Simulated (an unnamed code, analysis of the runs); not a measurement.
# Scatterers in a Ni chain started as a zigzag, part 4 of 6

Which defect blocks the current most, and in which spin?

unnamed code; DFT PBE, plane waves, PAW; relaxation of a chain's period (the session's first sound run).

So far, absolute moment (μB): step 2 (relaxing the period) 2.09; step 3 (channels of the lead, other starting moments, k-mesh 1×1×35) 2.02.

## 5. Transmission, defect OH placed at the side, top site

This step: DFT PBE, plane waves, PAW; transmission of a junction in a chain (unnamed code).

The cell is now read as a scatterer between two semi-infinite leads, named by two sites one period apart. The scattering states in its self-consistent potential are matched to the leads' states at each energy. One point across is taken; the program will flag that the box is too narrow for that.

input.yaml

```yaml
crystal:
  lattice:
    - [9.0, 0.0, 0.0]
    - [0.0, 7.5, 0.0]
    - [0.0, 0.0, 18.4601903555]
  atoms:
    - { symbol: Ni, position: [0.389108038, 0.5, 0.0], spin: 0.95 }
    - { symbol: Ni, position: [0.610891962, 0.5, 0.0625], spin: 0.95 }
    - { symbol: Ni, position: [0.389108038, 0.5, 0.125], spin: 0.95 }
    - { symbol: Ni, position: [0.610891962, 0.5, 0.1875], spin: 0.95 }
    - { symbol: Ni, position: [0.389108038, 0.5, 0.25], spin: 0.95 }
    - { symbol: Ni, position: [0.610891962, 0.5, 0.3125], spin: 0.95 }
    - { symbol: Ni, position: [0.4179838921, 0.3715074949, 0.3695186902], spin: 0.87 }
    - { symbol: Ni, position: [0.6208830835, 0.454796815, 0.4411576331], spin: 0.88 }
    - { symbol: Ni, position: [0.3906314195, 0.4721246712, 0.4881524368], spin: 0.83 }
    - { symbol: Ni, position: [0.5969109266, 0.3917328299, 0.5654243268], spin: 0.98 }
    - { symbol: Ni, position: [0.389108038, 0.5, 0.625], spin: 0.95 }
    - { symbol: Ni, position: [0.610891962, 0.5, 0.6875], spin: 0.95 }
    - { symbol: Ni, position: [0.389108038, 0.5, 0.75], spin: 0.95 }
    - { symbol: Ni, position: [0.610891962, 0.5, 0.8125], spin: 0.95 }
    - { symbol: Ni, position: [0.389108038, 0.5, 0.875], spin: 0.95 }
    - { symbol: Ni, position: [0.610891962, 0.5, 0.9375], spin: 0.95 }
    - { symbol: O, position: [0.2400119535, 0.5324502912, 0.5548192441] }
    - { symbol: H, position: [0.2024215482, 0.6536948959, 0.5505509396] }
magnetization:
  spin_polarized: true
kpoints:
  mp_grid: { grid: [1, 1, 7] }
scf:
  occupations: { method: fermi_dirac, width: 0.05 }
hamiltonian:
  xc: pbe
output:
  transmission:
    e_range: [-2, 2]
    de: 0.035
    kmesh: [1, 1]
    reduced_basis: true
    leads: [[14, 0]]
  dos: { projected: true, e_range: [-4, 3] }
  write_potential: true
  write_density: true
  volumetric_format: npy
  elf: true
```

Command:

```bash
> dft run input.yaml --threads 4 --pin off --max-ram 8192MiB --backend cpu --events-out ev --progress --plain --runs-dir out
```

Numbers of over 12 decimals in the logs are rounded to 6 here.

Output:

```text
[...]
Crystal: 18 atoms, lattice volume = 1246.063 Å³
Basis set: ecut = 420 eV, 24355 PW (Γ)
Bands: 186, of which v1, the nominal top of the filled ones, is band 148 counted from 1 (147 counted from 0)
Symmetry: 1 space group operations
[...]
k-points: 4 of 7 (time reversal used)
[...]
Starting moments: Σ|m| = 14.96 μB on 16 of 18 sites
[...]
SCF iter   1: F=—  HF=-93969.862930 eV  |F-HF|=—  |Δ(HF+E_count)|=         —  Δρ=2.95e-2 (↑2.95e-2 ↓2.04e-2)  dr2=3.70e1  dr2_m=1.12e0  M=15.524 μB ∫|m|=16.315 μB  β_m=0.30  ethr=3.10e-3  ⟨swp⟩=7.4  Hψ=7011  notcnv=0  defer=36
[...]
SCF iter  20: F=-93988.022671 eV  HF=-93988.022671 eV  |F-HF|=2.02e-8  |Δ(HF+E_count)|=   6.66e-9  Δρ=1.26e-6 (↑2.34e-7 ↓1.26e-6)  dr2=2.26e-8  dr2_m=4.26e-9  M=14.298 μB ∫|m|=15.874 μB  ethr=1.27e-11  ⟨swp⟩=11.9  Hψ=6750  notcnv=0
SCF 1 converged in 20 iterations: F = -93988.022671 eV  dr2 = 2.26e-8
[...]
transmission: 46 of 276 steps passed
transmission: 69 of 276 steps passed
[...]
transmission: 276 of 276 steps passed
WARN: The output density's exchange-correlation potential varies sharply where the density is thin. Do not read a vacuum level from v_tot or v_xc, or from such a field of the output density. On a cell that repeats whose density bears no net charge and no dipole along the vacuum's axis use v_es (v_loc + v_h of the components); under efield.dipole_correction with no amplitude use v_es + v_field, which holds any externa [...]
SCF converged after 20 iterations
Magnetization: 14.2978 μB (154.6489 up, 140.3511 down)
Absolute magnetization: 15.8820 μB (∫|ρ↑−ρ↓|, with the PAW one-centre terms)
[...]
Per-site moments (μB) at R_I (Å): [(0.921271, 0.951025), (0.934884, 0.951025), (0.922777, 0.951025), (0.918547, 0.951025), (0.900788, 0.951025), (0.882136, 0.927063), (0.865775, 0.927063), (0.871231, 0.928243), (0.818163, 0.777961), (0.972421, 0.955595), (0.786555, 0.775926), (0.876359, 0.951025), (0.934587, 0.951025), (0.871338, 0.951025), (0.918336, 0.951025), (0.887353, 0.951025), (0.026649, 0.401537), (0.000428228, 0.401537)]
Free energy (F): -93988.022671 eV
[...]
Internal energy: -93987.722450 eV  (E = F + TS)
E sigma→0 (E₀):  -93987.872560 eV
Entropy (-TS):   -0.300221 eV (-16.679 meV/atom)
Fermi energy:    -1.198199 eV
[...]
--- Band table (eV; the first three rows and the last of 8) ---
  k-point 0 ↑: bands = [... 144 lower, -2.0287, -2.0101, -1.9811, -1.9681, -1.9331, -1.9206, -1.9038, -1.8844, ... 34 higher]
  k-point 1 ↑: bands = [... 144 lower, -2.0292, -2.0119, -1.9831, -1.9662, -1.9357, -1.9256, -1.9030, -1.8579, ... 34 higher]
  k-point 2 ↑: bands = [... 144 lower, -2.0261, -2.0134, -1.9884, -1.9753, -1.9293, -1.9221, -1.8924, -1.8134, ... 34 higher]
  k-point 3 ↓: bands = [... 144 lower, -1.0665, -1.0472, -1.0173, -0.9777, -0.9685, -0.9307, -0.9060, -0.8549, ... 34 higher]
--- Transmission ---
  basis      : 595 plane waves across, 23 finite elements along
  points     : 1, standing for a mesh of 1 x 1
  unconverged: the k-mesh may be too coarse, since an axis without vacuum has one point: set a kmesh with more there, and mesh_tolerance
[...]
crystal 0  : Ni2, at the sites [14, 0], period 2.3075 Å, over 13.85 Å; its Hamiltonian steps by up to 68.3 meV: too much for a lead, lay more layers or, if its atoms are ordered, name the step of that order
[...]
filled         : 11.2 meV under the level at which it is neutral
    channels       : 2.000000e0 up, 7.000000e0 down
[...]
junction   : crystal 0 to crystal 0, -0.58 to 15.58 Å
    transmission   : 1.010380e0 up, 1.750441e0 down
    error estimate : 8.036988e-5 up, 1.556552e-3 down from the reduction of the transverse basis, at the most 1.956542e-2 at -1.020000 eV
    conductance    : 1.6269e14 S/m² at 300 K (1.6208e14 on every other energy)
    error estimate : 0.4 % from the energy spacing and 6.5 % from band edges of the leads and from resonances (wavevectors taken as independent; lower de), 0.1 % from the reduction of the transverse basis, 24.9 % from the steps of its leads' Hamiltonians or their offsets (lay more layers), 1.5 % from the distance to neutral
    resistance     : 3.7757e-3 Ω µm² beyond half of each lead's own
```

Wall time 4.3 min (4 threads of Intel Xeon Platinum 8559C (Emerald Rapids), shared host); peak memory 5 GiB; 14 min of CPU time.

This step gave:

```
energy at zero smearing                                       : -93987.8726 eV
total moment                                                  : 14.30 μB
absolute moment                                               : 15.88 μB
transmission at the energy nearest the Fermi level, spin up   : 1.010
transmission at the energy nearest the Fermi level, spin down : 1.750
step of the lead's Hamiltonian                                : 68.3 meV
conductance of the junction                                   : 1.417 G₀
```

Table of transmission by energy, zero at the Fermi level:

| energy (eV) | spin up | spin down |
| --- | --- | --- |
| -2.00 | 1.62 | 0 |
| -1.90 | 1.82 | 0 |
| -1.79 | 1.75 | 0 |
| -1.69 | 2.26 | 1.12 |
| -1.61 | 2.36 | 0.515 |
| -1.58 | 1.61 | 0.664 |
| -1.48 | 2.47 | 1.55 |
| -1.37 | 2.52 | 2.06 |
| -1.30 | 2.73 | 1.77 |
| -1.23 | 2.47 | 2.13 |
| -1.20 | 2.55 | 2.46 |
| -1.12 | 1.82 | 2.93 |
| -1.05 | 2.77 | 3.11 |
| -1.02 | 2.15 | 1.95 |
| -0.98 | 3.29 | 2.92 |
| -0.92 | 1.71 | 2.80 |
| -0.81 | 1.81 | 2.62 |
| -0.70 | 0.988 | 2.47 |
| -0.60 | 1.38 | 2.32 |
| -0.49 | 1.29 | 2.04 |
| -0.39 | 1.07 | 3.31 |
| -0.28 | 0.997 | 3.19 |
| -0.18 | 1.00 | 2.42 |
| -0.07 | 1.01 | 1.72 |
| -0.01 | 1.01 | 1.75 |
| 0.07 | 1.01 | 2.10 |
| 0.17 | 1.02 | 2.51 |
| 0.28 | 1.03 | 1.74 |
| 0.38 | 1.04 | 2.03 |
| 0.48 | 1.05 | 1.74 |
| 0.59 | 1.07 | 1.39 |
| 0.69 | 1.09 | 0.965 |
| 0.80 | 1.11 | 0.952 |
| 0.91 | 1.13 | 0.955 |
| 1.01 | 1.16 | 0.972 |
| 1.11 | 1.19 | 1.000 |
| 1.22 | 1.22 | 1.04 |
| 1.36 | 1.26 | 1.09 |
| 1.47 | 1.29 | 1.14 |
| 1.57 | 1.22 | 1.17 |
| 1.68 | 1.54 | 0.969 |
| 1.78 | 1.81 | 1.65 |
| 1.89 | 2.00 | 1.84 |
| 1.99 | 2.26 | 2.01 |

Open channels of the lead against energy, zero at the Fermi level:

| energy (eV) | spin up | spin down |
| --- | --- | --- |
| -2.00 | 4 | 0 |
| -1.90 | 4 | 0 |
| -1.79 | 4 | 0 |
| -1.69 | 5 | 2 |
| -1.58 | 5 | 2 |
| -1.48 | 6 | 6 |
| -1.37 | 6 | 4 |
| -1.23 | 5 | 5 |
| -1.12 | 5 | 5 |
| -1.02 | 6 | 3 |
| -0.92 | 5 | 5 |
| -0.81 | 5 | 5 |
| -0.70 | 4 | 5 |
| -0.60 | 2 | 5 |
| -0.49 | 2 | 5 |
| -0.39 | 3 | 7 |
| -0.28 | 2 | 6 |
| -0.18 | 2 | 7 |
| -0.07 | 2 | 6 |
| -0.01 | 2 | 7 |
| 0.07 | 2 | 7 |
| 0.17 | 2 | 5 |
| 0.28 | 2 | 5 |
| 0.38 | 2 | 4 |
| 0.48 | 2 | 4 |
| 0.59 | 2 | 3 |
| 0.69 | 2 | 2 |
| 0.80 | 2 | 2 |
| 0.91 | 2 | 2 |
| 1.01 | 2 | 2 |
| 1.11 | 2 | 2 |
| 1.22 | 2 | 2 |
| 1.36 | 2 | 2 |
| 1.47 | 2 | 2 |
| 1.57 | 2 | 2 |
| 1.68 | 3 | 2 |
| 1.78 | 3 | 3 |
| 1.89 | 3 | 3 |
| 1.99 | 4 | 3 |

Projected DOS an atom over height of the atomic layer and energy from the Fermi level. Layers: Ni Ni Ni Ni Ni Ni Ni Ni Ni NiO Ni Ni Ni Ni Ni Ni (hydrogen named only where alone); broadened by a Gaussian of 0.15 eV, since few k-points sample the long cell.

Ten even steps from '0' (0.13 states/eV) to '9' (4.94 states/eV), each cell a mean:
```
0000000000000000
0000000000000000
0000000000000000
1111111110111110
2222232220122222
4444443331334444
6666555432455556
6666656552556666
5555666662665666
8888999993998888
9999998992998989
8887776772777888
6666555551566676
2333444341332332
2223334331332332
4444445541454433
4443333320234333
2222122210122222
2222223210122222
2222222110112222
0111110000001110
1110000000000000
```
Columns: height of the atomic layer (Å) from 0 to 17.3 (not evenly spaced); rows upwards: energy from the Fermi level (eV) from -3.98 to 1.47.

Spin density in the ca plane at fractional y = 0.500, with atoms of Ni within 0.2 Å of it.

Ten even steps from '0' (0.0 e/Å³) to '9' (2.6 e/Å³), each cell a mean:
```
00000000000000000000000000000000000000000000
00000000000000000000000000000000000000000000
00000000000000000000000000000000000000000000
00000000000000000000000000000000000000000000
00000000000000000000000000000000000000000000
00000000000000000000000000000000000000000000
00000000000000000000000000000000000000000000
00650002820006500013100000000272000550002720
00550002720005500001100000000262000540002610
00000000000000000000000000000000000000000000
00000000000000000000000000000000000000000000
20000210001200000000020000021000120000210001
91001950005910000000153000194000591001950005
30000310002310000000021000031000230000310001
00000000000000000000000000000000000000000000
00000000000000000000000000000000000000000000
00000000000000000000000000000000000000000000
00000000000000000000000000000000000000000000
00000000000000000000000000000000000000000000
00000000000000000000000000000000000000000000
00000000000000000000000000000000000000000000
```
Columns run along c (18.5 Å), rows up along a (9.0 Å). Atoms in or near the plane, at fractional coordinates: Ni at (0.00, 0.39), Ni at (0.06, 0.61), Ni at (0.12, 0.39), Ni at (0.19, 0.61), Ni at (0.25, 0.39), Ni at (0.31, 0.61), Ni at (0.62, 0.39), Ni at (0.69, 0.61), Ni at (0.75, 0.39), Ni at (0.81, 0.61), Ni at (0.88, 0.39), Ni at (0.94, 0.61).

ELF in the ca plane at fractional y = 0.500, with atoms of Ni within 0.2 Å of it. It is the smooth field of the valence electrons, not physical close to the nuclei.

Ten even steps from '0' (0.00) to '9' (0.85), each cell a mean:
```
00000000000000000000000000000000000000000000
00000000000000000000000000000000000000000000
10000110001100000000000000000000000000100001
21111221112210011100011111111000110001211112
32112321112311112210012222221101121011321112
32112321113321113211113322332111231112331113
32332322322323323223213322332232232332322322
23663224742236632235423222232464223663224642
23553224642235532234323222232464223553224642
32332322322323323222223222232332232332322322
22322222322222322233222232222332222322222322
43223432323422322232243222343232343223432323
74224752235742322232365211475323574224753225
53223542324532332332243232254222453223542224
22332222322212332332112788312232221332222322
11331112321111222221116979821232111331112321
11221112221001111111027999831121101221011221
01111011110000000000015899720000000110001110
00000000000000000000002465310000000000000000
00000000000000000000000121100000000000000000
00000000000000000000000000000000000000000000
```
Columns run along c (18.5 Å), rows up along a (9.0 Å). Atoms in or near the plane, at fractional coordinates: Ni at (0.00, 0.39), Ni at (0.06, 0.61), Ni at (0.12, 0.39), Ni at (0.19, 0.61), Ni at (0.25, 0.39), Ni at (0.31, 0.61), Ni at (0.62, 0.39), Ni at (0.69, 0.61), Ni at (0.75, 0.39), Ni at (0.81, 0.61), Ni at (0.88, 0.39), Ni at (0.94, 0.61).

Electrostatic potential energy in the ca plane at fractional y = 0.500, with atoms of Ni within 0.2 Å of it. With pseudopotentials it is smooth inside the atoms' cores, unlike the true potential.

Values in eV, 11 rows by 16 columns, each cell a mean:
```
  3   3   3   3   3   3   3   3   3   3   3   3   3   3   3   3
  3   3   3   3   3   3   3   3   3   3   3   3   3   3   3   3
  1   0   1   0   1   0   0  -1   2   3   1   0   1   0   1   0
-20 -27 -20 -27 -20 -27 -16 -28  -1  -2 -20 -28 -20 -27 -20 -27
-29 -39 -29 -39 -29 -38 -17 -31  -4  -7 -28 -39 -29 -38 -29 -39
-13 -11 -13 -11 -13  -5  -1 -11  -6  -8 -13 -11 -13 -11 -13 -11
-43 -33 -43 -33 -43  -2  -2 -42 -29 -33 -44 -33 -43 -33 -43 -33
-17 -12 -17 -12 -17   1   1 -15 -19 -19 -17 -12 -17 -12 -17 -12
  2   2   2   2   1   3   3   2 -17 -14   2   2   1   2   2   2
  3   3   3   3   3   3   3   3   3   3   3   3   3   3   3   3
  3   3   3   3   3   3   3   3   3   3   3   3   3   3   3   3
```
Columns run along c (18.5 Å; values clipped at the 3rd and 97th percentile), rows up along a (9.0 Å). Atoms in or near the plane, at fractional coordinates: Ni at (0.00, 0.39), Ni at (0.06, 0.61), Ni at (0.12, 0.39), Ni at (0.19, 0.61), Ni at (0.25, 0.39), Ni at (0.31, 0.61), Ni at (0.62, 0.39), Ni at (0.69, 0.61), Ni at (0.75, 0.39), Ni at (0.81, 0.61), Ni at (0.88, 0.39), Ni at (0.94, 0.61).

By hand: the program gives 1.6269 × 10^14 S/m² over the cell's cross-section of 67.50 Å² = 6.750 × 10^-19 m², so one cell conducts 1.098 × 10^-4 S. Divided by G0 = 2e²/h = 7.748 × 10^-5 S this is 1.42 G0, a resistance of 9.11 kΩ.

The conductance is 1.42 G₀, with 2 spin-up and 7 spin-down channels open in the lead. The lead's Hamiltonian steps by 68.3 meV, which the program calls too much for a lead. The largest term of the program's error estimate is 25 %.

## 6. Landauer integrals

This step: Landauer integrals over the computed T(E), interpolated linearly between its energies (analysis of the runs above).

Conductance and thermopower are moments of T(E) over the thermal window; sliding the window along E stands for a gate that leaves T(E) rigid.

Numbers from this step:

```
conductance at 300 K, interpolated from T(E) : 1.421 G₀
thermopower at 300 K                         : -8.798 μV/K
Lorenz number over L0                        : 1.066
spin polarisation of the transmission        : -27.39 %
```

T(E) held rigid; rough near sharp steps of T(E). Conductance at 300 K against shift of the leads' level:

| shift of the leads' level (eV) | conductance at 300 K (G₀) |
| --- | --- |
| -1.6 | 1.45 |
| -1.4 | 2.17 |
| -1.2 | 2.41 |
| -1.0 | 2.65 |
| -0.8 | 2.12 |
| -0.6 | 1.79 |
| -0.4 | 2.03 |
| -0.2 | 1.67 |
| 0.0 | 1.42 |
| 0.2 | 1.76 |
| 0.4 | 1.49 |
| 0.6 | 1.19 |
| 0.8 | 1.03 |
| 1.0 | 1.06 |
| 1.2 | 1.12 |
| 1.4 | 1.19 |
| 1.6 | 1.18 |

T(E) held rigid; rough near sharp steps of T(E). Table of thermopower at 300 K by shift of the leads' level:

shift of the leads' level (eV), thermopower at 300 K (μV/K) and a bar from the least value:
```
    -1.65       -0.4 ##################
    -1.55      -20.3 
    -1.40       -6.5 ############
    -1.30       -0.3 ##################
    -1.20       -8.1 ###########
    -1.10       -3.8 ###############
    -0.95        6.9 ########################
    -0.85       10.2 ###########################
    -0.75       13.2 ##############################
    -0.65       -0.6 ##################
    -0.50       -9.5 ##########
    -0.40        1.4 ###################
    -0.30        2.3 ####################
    -0.15       11.6 #############################
    -0.05        0.5 ###################
     0.05      -13.5 ######
     0.15       -1.9 #################
     0.30        5.0 #######################
     0.40        4.6 ######################
     0.50        7.7 #########################
     0.65       10.3 ###########################
     0.75        0.6 ###################
     0.85       -0.8 #################
     0.95       -1.4 #################
     1.10       -2.0 ################
     1.20       -2.2 ################
     1.30       -2.3 ################
     1.40       -2.0 ################
     1.55        2.4 ####################
     1.65      -15.4 ####
```

The two levels move by half the bias each and T(E) is held rigid. Current from the zero-bias T(E) against bias:

| bias (V) | current from the zero-bias T(E) (μA) |
| --- | --- |
| 0.000 | 0 |
| 0.100 | 11.1 |
| 0.200 | 22.8 |
| 0.300 | 35.4 |
| 0.400 | 48.5 |
| 0.500 | 62.0 |
| 0.600 | 75.7 |
| 0.700 | 89.4 |
| 0.800 | 103 |
| 0.900 | 116 |
| 1.000 | 129 |
| 1.100 | 141 |
| 1.200 | 153 |
| 1.300 | 164 |
| 1.400 | 175 |
| 1.500 | 186 |
| 1.600 | 198 |
| 1.700 | 210 |
| 1.800 | 224 |
| 1.900 | 238 |
| 2.000 | 252 |

By hand, Mott's formula: S = −(π²k²T/3e) d ln T/dE, and π²k²T/3e = 7.33 μV/K × eV at 300 K. The computed T is 2.73 at -0.075 eV and 3.12 at +0.065 eV (both spins added), so d ln T/dE ≈ 0.948 per eV and S ≈ -6.95 μV/K, against -8.80 from the integrals.

The thermopower is -8.80 μV/K. The Lorenz ratio is 1.07, where the Wiedemann-Franz law gives 1. Moving the level by up to 0.1 eV either way gives -13 to 9.1 μV/K.

(Part 4 of 6 ends here.)

[Logs are printed without paths, hosts, clocks, repeated set-up lines and the standing remarks that a program may print on its own settings, such as how far it seeks lower states.]

[Hosts, paths, dates, database ids (printed as entryN), source tags and the programs' standing remarks are cut or masked in the printed files.]
